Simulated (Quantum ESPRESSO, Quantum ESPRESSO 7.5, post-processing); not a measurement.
# 1T-TaS2, 1 layer: vacuum convergence

Wanted: the cheapest sound input for 1T-TaS2, 1 layer, from a series that sets result against time.

Program: Quantum ESPRESSO 7.5. Level of theory: plane-wave DFT, PBE, GBRV ultrasoft pseudopotentials. Results are calculated unless marked as measured.

Report form: the programs' logs are mostly left out.

## Step 1: Set-up

The cell holds 3 atoms: 2 S and 1 Ta. Its edges and angles: a = 3.340 Å, b = 3.340 Å, c = 27.488 Å, α = 90.0°, β = 90.0°, γ = 120.0°. It derives from TaS2. Vacuum lies along c.

## Step 2: SCF with pw.x: 24 Å of vacuum

The first run is the reference of the series.

c0.in

```
&control
  prefix = 'c0'
  outdir = './out'
  pseudo_dir = './pseudo'
  calculation = 'scf'
  tprnfor = .true.
/
&system
  ibrav = 0
  nat = 3
  ntyp = 2
  ecutwfc = 40
  ecutrho = 200
  occupations = 'smearing'
  smearing = 'fd'
  degauss = 0.004
  nspin = 2
  starting_magnetization(2) = 0.17
/
&electrons
  conv_thr = 1e-07
  mixing_beta = 0.4
  electron_maxstep = 120
  mixing_mode = 'local-TF'
/
ATOMIC_SPECIES
  S   32.0600  s_pbe_v1.4.uspp.F.UPF
  Ta  180.9479  ta_pbe_v1.uspp.F.UPF
CELL_PARAMETERS angstrom
  3.34000000000000 0.00000000000000 0.00000000000000
  -1.67000000000000 2.89252484864002 0.00000000000000
  0.00000000000000 0.00000000000000 27.48796024442176
ATOMIC_POSITIONS crystal
  S   0.666666666667 0.333333333333 0.436554764097
  Ta  0.000000000000 0.000000000000 0.500000000000
  S   0.333333333333 0.666666666667 0.563445235903
K_POINTS automatic
  12 12 1 0 0 0
```

Launch:

```bash
$ OMP_NUM_THREADS=1 mpirun -n 4 pw.x -nk 4 -in c0.in > c0.out
```

Run time: 37 s. Hardware: 4 MPI ranks of Arm Neoverse V2, shared host; peak memory 0.99 GiB; 2.5 min of CPU time.

Read from the output:

```
free energy             : -2588.6906 eV
energy at zero smearing : -2588.6805 eV
Fermi energy            : -1.933 eV
absolute magnetization  : 0.01 μB
site moments            : 1.00e-4, -0.0023, 1.00e-4 μB
```

The program's own clock; routines nest. Time by routine:

| routine | wall time (s) | calls |
| --- | --- | --- |
| PWSCF | 36.31 | 1 |
| electrons | 34.28 | 1 |
| c_bands | 17.45 | 15 |
| cegterg | 15.05 | 150 |
| h_psi | 11.92 | 472 |
| fftw | 10.4 | 14478 |
| vloc_psi | 9.66 | 472 |
| sum_band | 7.8 | 15 |
| mix_rho | 4.19 | 15 |
| newd | 3.05 | 15 |
| ffts | 2.32 | 1659 |
| v_of_rho | 1.93 | 15 |
| calbec | 1.68 | 662 |
| init_run | 1.29 | 1 |

The run needed 14 iterations to bring the estimated error under 1e-07 Ry; the largest force on any atom, held or free, is 2.50 eV/Å, so this geometry is far from relaxed and its levels are not those of the real material. The starting moments died out.

## Step 3: Potential by pp.x

The vacuum level is read from the electrostatic potential (plot_num = 11), averaged over planes.

c0.pot.in

```
&inputpp
  prefix = 'c0'
  outdir = './out'
  filplot = 'c0.pot.dat'
  plot_num = 11
/
```

Launch:

```bash
$ OMP_NUM_THREADS=1 mpirun -n 4 pp.x -in c0.pot.in > c0.pot.out
```

Run time: 1.1 s. Hardware: 4 MPI ranks; peak memory 0.16 GiB; 4 s of CPU time.

Read from the output:

| Quantity | Value |
| --- | --- |
| potential in the middle of the vacuum, over the Fermi level | 5.330 eV |

Electrostatic potential energy of an electron; zero at the Fermi level. Table of potential energy, planar mean by z:

z (Å), potential energy, planar mean (eV) and a bar from the least value:
```
        0        5.3 ##############################
        1        5.3 ##############################
        2        5.3 ##############################
        3        5.3 ##############################
        4        5.3 ##############################
        5        5.3 ##############################
        6        5.3 ##############################
        7        5.3 ##############################
        8        5.3 ##############################
        9        5.3 ##############################
       10        5.3 ##############################
       11        3.4 ###########################
       12      -11.5 
       13       -4.8 ############
       14       -7.1 ########
       15       -6.0 ##########
       16       -3.2 ###############
       17        5.0 #############################
       18        5.3 ##############################
       19        5.3 ##############################
       20        5.3 ##############################
       21        5.3 ##############################
       22        5.3 ##############################
       23        5.3 ##############################
       24        5.3 ##############################
       25        5.3 ##############################
       26        5.3 ##############################
       27        5.3 ##############################
```

Inside the slab this potential holds the local part of the pseudopotentials, which can be repulsive at the nuclei; only its value in the vacuum has a meaning of its own.

## Step 4: Ground state: 18 Å of vacuum

c2.in is the input of step 2 with these lines changed:

```diff
@@ -1,3 +1,3 @@
 &control
-  prefix = 'c0'
+  prefix = 'c2'
   outdir = './out'
@@ -31,7 +31,7 @@
   -1.67000000000000 2.89252484864002 0.00000000000000
-  0.00000000000000 0.00000000000000 27.48796024442176
+  0.00000000000000 0.00000000000000 21.48796024442176
 ATOMIC_POSITIONS crystal
-  S   0.666666666667 0.333333333333 0.436554764097
+  S   0.666666666667 0.333333333333 0.418839196351
   Ta  0.000000000000 0.000000000000 0.500000000000
-  S   0.333333333333 0.666666666667 0.563445235903
+  S   0.333333333333 0.666666666667 0.581160803649
 K_POINTS automatic
```

Launch:

```bash
$ OMP_NUM_THREADS=1 mpirun -n 4 pw.x -nk 4 -in c2.in > c2.out
```

Wall time 29 s (4 MPI ranks); peak memory 0.72 GiB.

This step gave:

```
Fermi energy : -0.9838 eV
site moments : 1.00e-4, -0.0026, 1.00e-4 μB
```

The program's own clock; routines nest. Time by routine:

| routine | wall time (s) | calls |
| --- | --- | --- |
| PWSCF | 28.93 | 1 |
| electrons | 27.24 | 1 |
| c_bands | 14.19 | 15 |
| cegterg | 12.31 | 150 |
| h_psi | 9.62 | 510 |
| fftw | 8.27 | 14958 |
| vloc_psi | 7.76 | 510 |
| sum_band | 6.08 | 15 |
| mix_rho | 3.15 | 15 |
| newd | 2.39 | 15 |
| ffts | 1.67 | 1659 |
| v_of_rho | 1.55 | 15 |
| calbec | 1.36 | 700 |
| init_run | 1.07 | 1 |

## Step 5: Potential by pp.x

c2.pot.in

```
&inputpp
  prefix = 'c2'
  outdir = './out'
  filplot = 'c2.pot.dat'
  plot_num = 11
/
```

Launch:

```bash
$ OMP_NUM_THREADS=1 mpirun -n 4 pp.x -in c2.pot.in > c2.pot.out
```

Run time: 1 s. Hardware: 4 MPI ranks; peak memory 0.13 GiB; 3.7 s of CPU time.

Counted from each run's own zero (the Fermi level), the vacuum level differs from the first run's by -1 meV.

## Step 6: SCF with pw.x: 14 Å of vacuum

c4.in is the input of step 4 with these lines changed:

```diff
@@ -1,3 +1,3 @@
 &control
-  prefix = 'c2'
+  prefix = 'c4'
   outdir = './out'
@@ -31,7 +31,7 @@
   -1.67000000000000 2.89252484864002 0.00000000000000
-  0.00000000000000 0.00000000000000 21.48796024442176
+  0.00000000000000 0.00000000000000 17.48796024442176
 ATOMIC_POSITIONS crystal
-  S   0.666666666667 0.333333333333 0.418839196351
+  S   0.666666666667 0.333333333333 0.400275383873
   Ta  0.000000000000 0.000000000000 0.500000000000
-  S   0.333333333333 0.666666666667 0.581160803649
+  S   0.333333333333 0.666666666667 0.599724616127
 K_POINTS automatic
```

Launch:

```bash
$ OMP_NUM_THREADS=1 mpirun -n 4 pw.x -nk 4 -in c4.in > c4.out
```

Wall time 22 s (4 MPI ranks); peak memory 0.7 GiB.

Numbers from this step:

| Property | Result |
| --- | --- |
| free energy | -2588.6905 eV |
| energy at zero smearing | -2588.6804 eV |
| Fermi energy | 0.0108 eV |
| magnetization | -0.01 μB |
| site moments | 2.00e-4, -0.0046, 2.00e-4 μB |

The program's own clock; routines nest. Time by routine:

| routine | wall time (s) | calls |
| --- | --- | --- |
| PWSCF | 21.76 | 1 |
| electrons | 20.31 | 1 |
| c_bands | 10.49 | 14 |
| cegterg | 9.12 | 140 |
| h_psi | 7.08 | 467 |
| fftw | 6.02 | 13852 |
| vloc_psi | 5.66 | 467 |
| sum_band | 4.58 | 14 |
| mix_rho | 2.34 | 14 |
| newd | 1.82 | 14 |
| ffts | 1.27 | 1460 |
| v_of_rho | 1.19 | 14 |
| calbec | 1.05 | 647 |
| init_run | 0.91 | 1 |

## Step 7: Potential by pp.x

c4.pot.in

```
&inputpp
  prefix = 'c4'
  outdir = './out'
  filplot = 'c4.pot.dat'
  plot_num = 11
/
```

Launch:

```bash
$ OMP_NUM_THREADS=1 mpirun -n 4 pp.x -in c4.pot.in > c4.pot.out
```

It took 0.96 s on 4 MPI ranks; peak memory 0.12 GiB; 3.5 s of CPU time.

This step gave:

| Item | Value |
| --- | --- |
| potential in the middle of the vacuum, over the Fermi level | 5.329 eV |

Counted from each run's own zero (the Fermi level), the vacuum level differs from the first run's by -1 meV.

## Step 8: Ground state: 12 Å of vacuum

c6.in is the input of step 6 with these lines changed:

```diff
@@ -1,3 +1,3 @@
 &control
-  prefix = 'c4'
+  prefix = 'c6'
   outdir = './out'
@@ -31,7 +31,7 @@
   -1.67000000000000 2.89252484864002 0.00000000000000
-  0.00000000000000 0.00000000000000 17.48796024442176
+  0.00000000000000 0.00000000000000 15.48796024442176
 ATOMIC_POSITIONS crystal
-  S   0.666666666667 0.333333333333 0.400275383873
+  S   0.666666666667 0.333333333333 0.387397688612
   Ta  0.000000000000 0.000000000000 0.500000000000
-  S   0.333333333333 0.666666666667 0.599724616127
+  S   0.333333333333 0.666666666667 0.612602311388
 K_POINTS automatic
```

Launch:

```bash
$ OMP_NUM_THREADS=1 mpirun -n 4 pw.x -nk 4 -in c6.in > c6.out
```

Elapsed: 19 s, on 4 MPI ranks; peak memory 0.52 GiB.

Numbers from this step:

| Item | Value |
| --- | --- |
| free energy | -2588.6907 eV |
| energy at zero smearing | -2588.6806 eV |
| Fermi energy | 0.7005 eV |
| site moments | 1.00e-4, -0.0028, 1.00e-4 μB |

The program's own clock; routines nest. Time by routine:

| routine | wall time (s) | calls |
| --- | --- | --- |
| PWSCF | 18.31 | 1 |
| electrons | 16.99 | 1 |
| c_bands | 8.97 | 14 |
| cegterg | 7.67 | 140 |
| h_psi | 5.88 | 466 |
| fftw | 4.88 | 13848 |
| vloc_psi | 4.63 | 466 |
| sum_band | 3.87 | 14 |
| mix_rho | 1.75 | 14 |
| newd | 1.38 | 14 |
| v_of_rho | 1.11 | 14 |
| calbec | 0.92 | 646 |
| ffts | 0.88 | 1354 |
| init_run | 0.84 | 1 |

## Step 9: Potential by pp.x

c6.pot.in

```
&inputpp
  prefix = 'c6'
  outdir = './out'
  filplot = 'c6.pot.dat'
  plot_num = 11
/
```

Launch:

```bash
$ OMP_NUM_THREADS=1 mpirun -n 4 pp.x -in c6.pot.in > c6.pot.out
```

The job ended after 0.95 s (4 MPI ranks; peak memory 0.11 GiB).

Counted from each run's own zero (the Fermi level), the vacuum level differs from the first run's by -1 meV.

## Step 10: Self-consistent run: 10 Å of vacuum

c8.in is the input of step 8 with these lines changed:

```diff
@@ -1,3 +1,3 @@
 &control
-  prefix = 'c6'
+  prefix = 'c8'
   outdir = './out'
@@ -31,7 +31,7 @@
   -1.67000000000000 2.89252484864002 0.00000000000000
-  0.00000000000000 0.00000000000000 15.48796024442176
+  0.00000000000000 0.00000000000000 13.48796024442176
 ATOMIC_POSITIONS crystal
-  S   0.666666666667 0.333333333333 0.387397688612
+  S   0.666666666667 0.333333333333 0.370700974009
   Ta  0.000000000000 0.000000000000 0.500000000000
-  S   0.333333333333 0.666666666667 0.612602311388
+  S   0.333333333333 0.666666666667 0.629299025991
 K_POINTS automatic
```

Launch:

```bash
$ OMP_NUM_THREADS=1 mpirun -n 4 pw.x -nk 4 -in c8.in > c8.out
```

Run time: 14 s. Hardware: 4 MPI ranks; peak memory 0.67 GiB; 57 s of CPU time.

Read from the output:

- free energy: -2588.6906 eV
- energy at zero smearing: -2588.6805 eV
- Fermi energy: 1.594 eV
- site moments: 1.00e-4, -0.0035, 1.00e-4 μB

The program's own clock; routines nest. Time by routine:

| routine | wall time (s) | calls |
| --- | --- | --- |
| PWSCF | 13.82 | 1 |
| electrons | 12.61 | 1 |
| c_bands | 6.79 | 12 |
| cegterg | 5.87 | 120 |
| h_psi | 4.61 | 387 |
| fftw | 3.93 | 11708 |
| vloc_psi | 3.7 | 387 |
| sum_band | 2.94 | 12 |
| mix_rho | 1.14 | 12 |
| newd | 1.01 | 12 |
| v_of_rho | 0.82 | 12 |
| init_run | 0.78 | 1 |
| calbec | 0.69 | 547 |
| ffts | 0.63 | 948 |

## Step 11: Potential by pp.x

c8.pot.in

```
&inputpp
  prefix = 'c8'
  outdir = './out'
  filplot = 'c8.pot.dat'
  plot_num = 11
/
```

Launch:

```bash
$ OMP_NUM_THREADS=1 mpirun -n 4 pp.x -in c8.pot.in > c8.pot.out
```

Elapsed: 0.93 s, on 4 MPI ranks; peak memory 0.11 GiB.

Counted from each run's own zero (the Fermi level), the vacuum level differs from the first run's by -1 meV.

## Step 12: Self-consistent run: 8 Å of vacuum

c10.in is the input of step 10 with these lines changed:

```diff
@@ -1,3 +1,3 @@
 &control
-  prefix = 'c8'
+  prefix = 'c10'
   outdir = './out'
@@ -31,7 +31,7 @@
   -1.67000000000000 2.89252484864002 0.00000000000000
-  0.00000000000000 0.00000000000000 13.48796024442176
+  0.00000000000000 0.00000000000000 11.48796024442176
 ATOMIC_POSITIONS crystal
-  S   0.666666666667 0.333333333333 0.370700974009
+  S   0.666666666667 0.333333333333 0.348190619996
   Ta  0.000000000000 0.000000000000 0.500000000000
-  S   0.333333333333 0.666666666667 0.629299025991
+  S   0.333333333333 0.666666666667 0.651809380004
 K_POINTS automatic
```

Launch:

```bash
$ OMP_NUM_THREADS=1 mpirun -n 4 pw.x -nk 4 -in c10.in > c10.out
```

Wall time 12 s (4 MPI ranks); peak memory 0.58 GiB.

This step gave:

- free energy: -2588.6903 eV
- energy at zero smearing: -2588.6802 eV
- Fermi energy: 2.798 eV

The program's own clock; routines nest. Time by routine:

| routine | wall time (s) | calls |
| --- | --- | --- |
| PWSCF | 11.44 | 1 |
| electrons | 10.36 | 1 |
| c_bands | 5.54 | 12 |
| cegterg | 4.73 | 120 |
| h_psi | 3.65 | 383 |
| fftw | 3.06 | 11606 |
| vloc_psi | 2.88 | 383 |
| sum_band | 2.49 | 12 |
| newd | 0.88 | 12 |
| mix_rho | 0.84 | 12 |
| init_run | 0.69 | 1 |
| v_of_rho | 0.69 | 12 |
| calbec | 0.58 | 543 |
| ffts | 0.43 | 868 |

## Step 13: Potential by pp.x

c10.pot.in

```
&inputpp
  prefix = 'c10'
  outdir = './out'
  filplot = 'c10.pot.dat'
  plot_num = 11
/
```

Launch:

```bash
$ OMP_NUM_THREADS=1 mpirun -n 4 pp.x -in c10.pot.in > c10.pot.out
```

Wall time 0.89 s (4 MPI ranks); peak memory 0.11 GiB.

Read from the output:

```
potential in the middle of the vacuum, over the Fermi level : 5.331 eV
```

Counted from each run's own zero (the Fermi level), the vacuum level differs from the first run's by +1 meV.

## Step 14: The series side by side

All levels:

| level | vacuum level over the Fermi level (eV) | its change from the first (meV) | energy from the first (meV an atom) | SCF iterations | wall time (s) | peak memory (GiB) | CPU time (s) |
| --- | --- | --- | --- | --- | --- | --- | --- |
| 24 Å of vacuum | 5.33 | 0 | 0 | 14 | 36.85 | 0.99 | 147 |
| 18 Å of vacuum | 5.33 | -0.5027 | -0.005533 | 14 | 29.47 | 0.72 | 117.5 |
| 14 Å of vacuum | 5.329 | -0.9922 | 0.03762 | 13 | 22.3 | 0.7 | 88.83 |
| 12 Å of vacuum | 5.329 | -0.9045 | -0.04034 | 13 | 18.86 | 0.52 | 75.08 |
| 10 Å of vacuum | 5.329 | -1.2 | -0.009932 | 11 | 14.37 | 0.67 | 57.12 |
| 8 Å of vacuum | 5.331 | 0.8998 | 0.0951 | 11 | 11.99 | 0.58 | 47.6 |

## Step 15: Summary of results

| Property | Result |
| --- | --- |
| vacuum level over the Fermi level, 24 Å of vacuum | 5.330 eV |
| cheapest step of the main series that, with all steps before it, keeps the vacuum level within 20 meV of the first | 8 Å of vacuum: +1 meV, 48 s of CPU time against 2.5 min |
| setting with the largest shift of the level | 10 Å of vacuum: -1 meV |

**Reading.** The cheapest step of the main series that, with all steps before it, keeps the vacuum level within 20 meV of the first is 8 Å of vacuum: +1 meV, 48 s of CPU time against 2.5 min. Over the series the energy moves by up to 0.0951 meV an atom and the vacuum level by up to 1 meV. The level is read in the middle of the vacuum, where a short gap still holds the tails of both faces. The times come from a shared host and are rough. Peak memory is sampled during the run and can miss the peak. The geometry is as built, not relaxed.

[Logs are printed without paths, hosts, clocks, repeated set-up lines and the standing remarks that a program may print on its own settings, such as how far it seeks lower states.]

[Hosts, paths, dates, database ids (printed as entryN), source tags and the programs' standing remarks are cut or masked in the printed files.]

[Maps of the electrostatic potential energy from the unnamed code leave out the sawtooth potential of an applied field or a dipole correction, so their vacuum need not be flat; planar profiles and work functions include it.]
